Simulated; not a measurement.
# Photoemission of amorphous SiO, part 3 of 5

How wide do site differences make the core lines of amorphous SiO?

DFT, PBE, plane-wave PAW, default files, scalar-relativistic.

So far. Step 3 (Dynamics at 1870 K): Beyond half the shortest lattice vector, 4.2 Å, g(r) counts periodic images.

## Step 4: Dynamics at 300 K

A short run with the thermostat set to 300 K, starting from rest and too brief to equilibrate, lets it settle further; the cutoff and mesh are cut down, since only a plausible structure is wanted.

input.yaml reads:

```yaml
crystal:
  lattice:
    - [8.4942445963, 0.0, 0.0]
    - [0.0, 8.4942445963, 0.0]
    - [0.0, 0.0, 8.4942445963]
  atoms:
    - { symbol: Si, position: [0.9548722502, 0.6263602008, 0.9219946038] }
    - { symbol: Si, position: [-0.0143936584, 0.6874227966, 0.3222779084] }
    - { symbol: Si, position: [0.9584990818, 0.079906462, 0.7085151436] }
    - { symbol: Si, position: [0.5922652374, 0.8459495177, 0.4605274661] }
    - { symbol: Si, position: [0.4561227163, 0.5678500318, 1.085779926] }
    - { symbol: Si, position: [0.2410729156, 0.4834083731, 0.7722876176] }
    - { symbol: Si, position: [0.6648652685, 0.5668272775, 0.6496988214] }
    - { symbol: Si, position: [0.7631682694, 0.2724864946, 0.149338518] }
    - { symbol: Si, position: [0.1337143486, 0.1102734625, 1.0693974934] }
    - { symbol: Si, position: [-0.038644107, 0.8225411814, 0.5538496157] }
    - { symbol: Si, position: [0.3518239763, 0.2513852319, 1.2139938628] }
    - { symbol: Si, position: [0.7809316085, 0.5509145451, 0.1068320685] }
    - { symbol: Si, position: [0.3487453813, 0.1204686981, 0.7475615023] }
    - { symbol: Si, position: [0.6173013358, 0.051544508, 0.146928391] }
    - { symbol: Si, position: [0.154711416, 0.8159665019, 1.1165852586] }
    - { symbol: Si, position: [0.7915842024, 0.3182943522, 0.5066158491] }
    - { symbol: Si, position: [0.6615189512, 1.0790713037, 0.8282792654] }
    - { symbol: Si, position: [0.2237967455, 0.7460141331, 0.4887877694] }
    - { symbol: O, position: [0.0992119437, 0.0962665018, 0.8350688664] }
    - { symbol: O, position: [0.2787249661, 0.3149486324, 0.6634952165] }
    - { symbol: O, position: [0.6367102134, -0.0492948668, -0.0266048216] }
    - { symbol: O, position: [0.6251944153, 0.9201556971, 0.300912018] }
    - { symbol: O, position: [0.2917382026, 0.2447976795, 1.0128565256] }
    - { symbol: O, position: [0.393312289, 0.5361386815, 0.8968397013] }
    - { symbol: O, position: [0.6318567892, 0.9186127011, 0.6258784132] }
    - { symbol: O, position: [0.8669863598, 0.6803120465, 0.7157421898] }
    - { symbol: O, position: [0.9330375742, 0.1479756581, 0.0996683635] }
    - { symbol: O, position: [0.3890855901, -0.1579705851, 0.4372230084] }
    - { symbol: O, position: [0.9498972251, 0.2089420705, 0.5747245696] }
    - { symbol: O, position: [0.0587434448, 0.4678033154, 0.868191805] }
    - { symbol: O, position: [0.3145174279, 0.7034311477, 0.1574595291] }
    - { symbol: O, position: [0.672542303, 0.6755613511, 0.4900825175] }
    - { symbol: O, position: [0.2802661149, 0.5939590962, 0.6132316293] }
    - { symbol: O, position: [0.0906745047, 0.7822814831, 0.9393603368] }
    - { symbol: O, position: [-0.2220901064, 0.2148464061, 0.3489392845] }
    - { symbol: O, position: [0.4538978999, 0.4031886258, 0.1809317692] }
kpoints:
  mp_grid: { grid: [1, 1, 1] }
scf:
  occupations: { method: fermi_dirac, width: 0.1 }
  n_extra_bands: 24
hamiltonian:
  xc: pbe
  pseudopotentials: { kind: paw }
output:
  forces: true
basis:
  ecutwfc: 320
md:
  timestep: 1.5
  n_steps: 80
  ensemble: nvt_langevin
  temperature: 300
  seed: 1
```

Command:

```sh
$ dft run input.yaml --threads 8 --pin off --max-ram 40960MiB --backend cuda --events-out ev --progress --plain --runs-dir out
```

Numbers of over 12 decimals in the logs are rounded to 6 here.

What it wrote:

```text
[...]
Crystal: 36 atoms, lattice volume = 612.878 Å³
Basis set: ecut = 320 eV, 8025 PW (Γ), exchange–correlation on 100×100×100 points (8 copies of the dense FFT grid, shifted against one another)
Bands: 114, of which v1, the nominal top of the filled ones, is band 90 counted from 1 (89 counted from 0)
Symmetry: 1 space group operations
k-points: 1
[...]
SCF iter   1: F=—  HF=-21658.138795 eV  |F-HF|=—  |Δ(HF+E_count)|=         —  Δρ=1.14e-2  dr2=8.28e-1  ethr=1.77e-3  ⟨swp⟩=8.0  Hψ=545  notcnv=0  defer=2
[...]
SCF iter   2: F=—  HF=-21658.018697 eV  |F-HF|=—  |Δ(HF+E_count)|=   1.20e-1  Δρ=5.17e-3  dr2=1.68e-1  ethr=4.60e-4  ⟨swp⟩=3.0  Hψ=222  notcnv=0  defer=7
[...]
SCF 1 converged in 11 iterations: F = -21658.007772 eV  dr2 = 9.39e-9
[...]
md step     0: t =     0.00 fs  T =     0.0 K  F+E_penalty+E_count = -21658.00777176 eV  E_kin = 0.000000 eV  (11 SCF iters)
[...]
eigensolver tolerance schedule calibrated: the retry pair's looser diagonalisation under-reported the residual by θ = 0.50 (0.13/decade); ethr = c·dr2/N_el runs at the constant in force after the calibration composes with the one it found (an armed cap, an earlier calibration), c = 6.3e-2
[...]
SCF 2 converged in 7 iterations: F = -21658.182025 eV  dr2 = 9.61e-9
md step     1: t =     1.50 fs  T =    48.7 K  F+E_penalty+E_count = -21658.18202463 eV  E_kin = 0.226648 eV  (7 SCF iters)
[...]
SCF 3 converged in 8 iterations: F = -21658.657216 eV  dr2 = 8.83e-9
md step     2: t =     3.00 fs  T =   162.2 K  F+E_penalty+E_count = -21658.65721593 eV  E_kin = 0.754955 eV  (8 SCF iters)
[... from here on, the SCF cycles and remarks between the steps are left out ...]
md step     7: t =    10.50 fs  T =   846.2 K  F+E_penalty+E_count = -21662.01431279 eV  E_kin = 3.937885 eV  (7 SCF iters)
md step    12: t =    18.00 fs  T =  1041.6 K  F+E_penalty+E_count = -21663.17640707 eV  E_kin = 4.847132 eV  (6 SCF iters)
md step    17: t =    25.50 fs  T =   923.9 K  F+E_penalty+E_count = -21663.24027508 eV  E_kin = 4.299082 eV  (6 SCF iters)
md step    22: t =    33.00 fs  T =   869.0 K  F+E_penalty+E_count = -21663.39225252 eV  E_kin = 4.043555 eV  (7 SCF iters)
md step    27: t =    40.50 fs  T =   901.7 K  F+E_penalty+E_count = -21663.88743604 eV  E_kin = 4.195913 eV  (7 SCF iters)
md step    32: t =    48.00 fs  T =   946.3 K  F+E_penalty+E_count = -21664.51313619 eV  E_kin = 4.403629 eV  (6 SCF iters)
md step    37: t =    55.50 fs  T =   734.4 K  F+E_penalty+E_count = -21664.15754270 eV  E_kin = 3.417196 eV  (6 SCF iters)
md step    38: t =    57.00 fs  T =   730.2 K  F+E_penalty+E_count = -21664.08953458 eV  E_kin = 3.397997 eV  (7 SCF iters)
md step    39: t =    58.50 fs  T =   726.2 K  F+E_penalty+E_count = -21664.05514719 eV  E_kin = 3.379469 eV  (7 SCF iters)
md step    40: t =    60.00 fs  T =   721.5 K  F+E_penalty+E_count = -21664.04589136 eV  E_kin = 3.357374 eV  (9 SCF iters)
md step    41: t =    61.50 fs  T =   693.8 K  F+E_penalty+E_count = -21664.04249334 eV  E_kin = 3.228498 eV  (6 SCF iters)
md step    42: t =    63.00 fs  T =   704.1 K  F+E_penalty+E_count = -21664.03619114 eV  E_kin = 3.276405 eV  (7 SCF iters)
md step    43: t =    64.50 fs  T =   692.8 K  F+E_penalty+E_count = -21664.01701067 eV  E_kin = 3.224015 eV  (7 SCF iters)
md step    44: t =    66.00 fs  T =   667.1 K  F+E_penalty+E_count = -21663.98903007 eV  E_kin = 3.104393 eV  (7 SCF iters)
md step    45: t =    67.50 fs  T =   676.4 K  F+E_penalty+E_count = -21663.96302237 eV  E_kin = 3.147692 eV  (7 SCF iters)
md step    46: t =    69.00 fs  T =   645.1 K  F+E_penalty+E_count = -21663.92300529 eV  E_kin = 3.001990 eV  (7 SCF iters)
md step    47: t =    70.50 fs  T =   636.0 K  F+E_penalty+E_count = -21663.87226304 eV  E_kin = 2.959670 eV  (7 SCF iters)
md step    48: t =    72.00 fs  T =   618.7 K  F+E_penalty+E_count = -21663.83501177 eV  E_kin = 2.878973 eV  (7 SCF iters)
md step    49: t =    73.50 fs  T =   613.8 K  F+E_penalty+E_count = -21663.82562914 eV  E_kin = 2.856273 eV  (7 SCF iters)
md step    50: t =    75.00 fs  T =   587.8 K  F+E_penalty+E_count = -21663.85149334 eV  E_kin = 2.735425 eV  (9 SCF iters)
md step    51: t =    76.50 fs  T =   575.6 K  F+E_penalty+E_count = -21663.91014451 eV  E_kin = 2.678345 eV  (7 SCF iters)
md step    52: t =    78.00 fs  T =   562.8 K  F+E_penalty+E_count = -21663.97745123 eV  E_kin = 2.618694 eV  (6 SCF iters)
md step    53: t =    79.50 fs  T =   552.7 K  F+E_penalty+E_count = -21664.02294931 eV  E_kin = 2.571714 eV  (7 SCF iters)
md step    54: t =    81.00 fs  T =   545.3 K  F+E_penalty+E_count = -21664.01625336 eV  E_kin = 2.537371 eV  (6 SCF iters)
md step    55: t =    82.50 fs  T =   540.1 K  F+E_penalty+E_count = -21663.94371909 eV  E_kin = 2.513424 eV  (7 SCF iters)
md step    56: t =    84.00 fs  T =   487.9 K  F+E_penalty+E_count = -21663.81146648 eV  E_kin = 2.270162 eV  (6 SCF iters)
[...]
SCF iter   1: F=—  HF=-21663.650427 eV  |F-HF|=—  |Δ(HF+E_count)|=         —  Δρ=2.45e-4  dr2=3.25e-4  ethr=1.08e-6  ⟨swp⟩=4.0  Hψ=327  notcnv=0  defer=7
[...]
SCF iter   2: F=—  HF=-21663.650406 eV  |F-HF|=—  |Δ(HF+E_count)|=   2.17e-5  Δρ=1.38e-4  dr2=1.70e-4  ethr=1.81e-7  ⟨swp⟩=2.0  Hψ=222  notcnv=0  defer=7
[...]
SCF iter   7: F=-21663.650504 eV  HF=-21663.650504 eV  |F-HF|=6.17e-9  |Δ(HF+E_count)|=   1.42e-8  Δρ=1.12e-6  dr2=7.69e-9  ethr=2.00e-11  ⟨swp⟩=4.0  Hψ=379  notcnv=0
SCF 58 converged in 7 iterations: F = -21663.650504 eV  dr2 = 7.69e-9
md step    57: t =    85.50 fs  T =   427.3 K  F+E_penalty+E_count = -21663.65050394 eV  E_kin = 1.988407 eV  (7 SCF iters)
[...]
```

It took 16 s on 1 × NVIDIA GB200 with 8 threads of Arm Neoverse V2, shared host; peak memory 1 GiB; 27 s of CPU time.

Rows from the run:

```tsv
time (fs)	T (K)	potential (meV/atom)
0.0	0	0.0
9.0	768	-96.4
15.0	1033	-136.9
24.0	970	-145.5
33.0	869	-149.6
39.0	915	-159.9
48.0	946	-180.7
57.0	730	-168.9
63.0	704	-167.5
72.0	619	-161.9
81.0	545	-166.9
87.0	374	-152.7
96.0	563	-182.4
105.0	687	-207.9
111.0	632	-206.6
120.0	482	-188.1
```

Mean square displacement at the end: Si 0.10 Å², O 0.20 Å².

Positions (Å) and forces (eV/Å) at 120.0 fs:

```xyz
36
Lattice="8.494 0.000 0.000 0.000 8.494 0.000 0.000 0.000 8.494" Properties=species:S:1:pos:R:3:forces:R:3 pbc="T T T"
Si    8.078    5.180    7.639    0.542    0.001   -1.540
Si    0.022    5.697    2.714   -0.442    0.224    0.735
Si    7.674    0.503    6.189    1.957    0.334   -1.047
Si    4.781    7.214    3.943   -0.692   -0.789    3.529
Si    3.651    4.831    9.261    0.594   -0.942   -1.706
Si    2.258    3.948    6.602   -1.446    0.804    0.874
Si    5.852    4.932    5.638    0.658   -0.269    0.221
Si    6.806    2.308    1.204    0.991   -0.418    0.519
Si    0.991    0.542    8.817   -2.283    3.726   -0.391
Si   -0.241    7.021    4.783   -1.046    0.390    0.290
Si    3.091    1.880   10.343   -1.207   -1.591    0.535
Si    6.407    4.712    0.689   -0.465   -0.499    0.917
Si    3.006    0.998    6.830    0.212   -0.587    0.092
Si    5.019    0.440    1.380    1.326    1.437   -0.651
Si    1.196    6.889    9.606   -0.145   -1.601   -0.020
Si    7.037    2.981    4.467    0.330   -1.151   -2.103
Si    5.418    9.071    6.800   -1.142    0.347   -1.257
Si    1.801    6.184    4.412    0.766   -1.821    0.247
O     0.553    0.634    7.173   -0.246   -0.693    0.712
O     2.542    2.422    6.203    0.127    0.329   -0.520
O     5.221   -0.108   -0.164   -0.204   -1.573    0.413
O     5.242    7.725    2.509    0.227    0.678   -1.225
O     2.441    1.386    8.697    0.726   -0.009   -0.349
O     3.385    4.580    7.601   -0.156   -0.574    1.210
O     5.223    8.060    5.305    0.138    0.492   -0.205
O     7.472    5.784    5.820    0.254   -0.559    1.615
O     8.438    1.812    0.985    0.270   -1.673   -0.251
O     3.168   -1.536    4.078   -0.020    1.278   -0.938
O     8.004    1.749    5.023   -0.950    0.120    0.715
O     0.681    3.978    7.305    0.661    0.343   -0.782
O     2.682    6.108    1.017    0.398    0.942    0.883
O     5.313    5.696    4.278    0.532   -0.259   -0.626
O     2.359    4.844    5.269   -0.651    0.684   -0.700
O     0.533    6.424    8.131   -0.592    0.230   -0.534
O    -1.794    2.527    2.860    0.022    0.530    2.091
O     3.181    3.491    1.699    0.959    2.121   -0.752
```

From the last frames. Table of pair distribution g(r) by r; read off at these points:

```tsv
r (Å)	Si–Si	Si–O	O–O
0.04	0	0	0
0.19	0	0	0
0.33	0	0	0
0.48	0	0	0
0.71	0	0	0
0.85	0	0	0
1.00	0	0	0
1.15	0	0	0
1.30	0	0	0
1.45	0	0	0
1.60	0	7.14	0
1.75	0	3.90	0
1.97	0	0.718	0
2.12	0	0	0
2.27	1.18	0	0
2.42	2.08	0	0
2.49	2.69	0.327	0.735
2.56	1.16	0	3.70
2.71	0.344	0.0688	3.99
2.86	0.433	0.278	1.98
3.08	2.77	0.532	0.373
3.23	0.969	1.57	0.581
3.38	0.487	1.04	0.576
3.53	0.366	1.46	0.975
3.68	0.860	1.76	0.524
3.83	0.276	1.56	0.760
3.98	1.28	1.41	0.929
4.20	1.46	1.36	1.12
4.35	1.26	1.19	0.750
4.42	1.71	0.816	1.19
4.50	1.25	0.551	0.876
4.65	0.821	0.634	0.563
4.79	0.815	1.10	0.991
4.87	1.67	0.801	1.54
4.94	1.28	0.767	1.35
5.09	1.43	0.752	0.840
5.24	0.867	1.10	0.793
5.31	1.60	1.09	1.20
5.46	0.916	1.47	0.984
5.61	0.675	1.28	0.820
5.76	0.656	1.22	0.732
5.91	0.943	0.877	0.972
```

Beyond half the shortest lattice vector, 4.2 Å, g(r) counts periodic images.

This step gave:

| Quantity | Value |
| --- | --- |
| free energy | -21664.7797 eV |
| energy at zero smearing | -21664.7302 eV |
| smearing term TS | 0.09892 eV |
| Fermi energy | 4.754 eV |
| gap by band count | 0.5700 eV |

(Part 3 of 5 ends here.)

[Logs are printed without paths, hosts, clocks, repeated set-up lines and the standing remarks that a program may print on its own settings, such as how far it seeks lower states.]

[Hosts, paths, dates, database ids (printed as entryN), source tags and the programs' standing remarks are cut or masked in the printed files.]

[Maps of the electrostatic potential energy from the program leave out the sawtooth potential of an applied field or a dipole correction, so their vacuum need not be flat; work functions include it.]
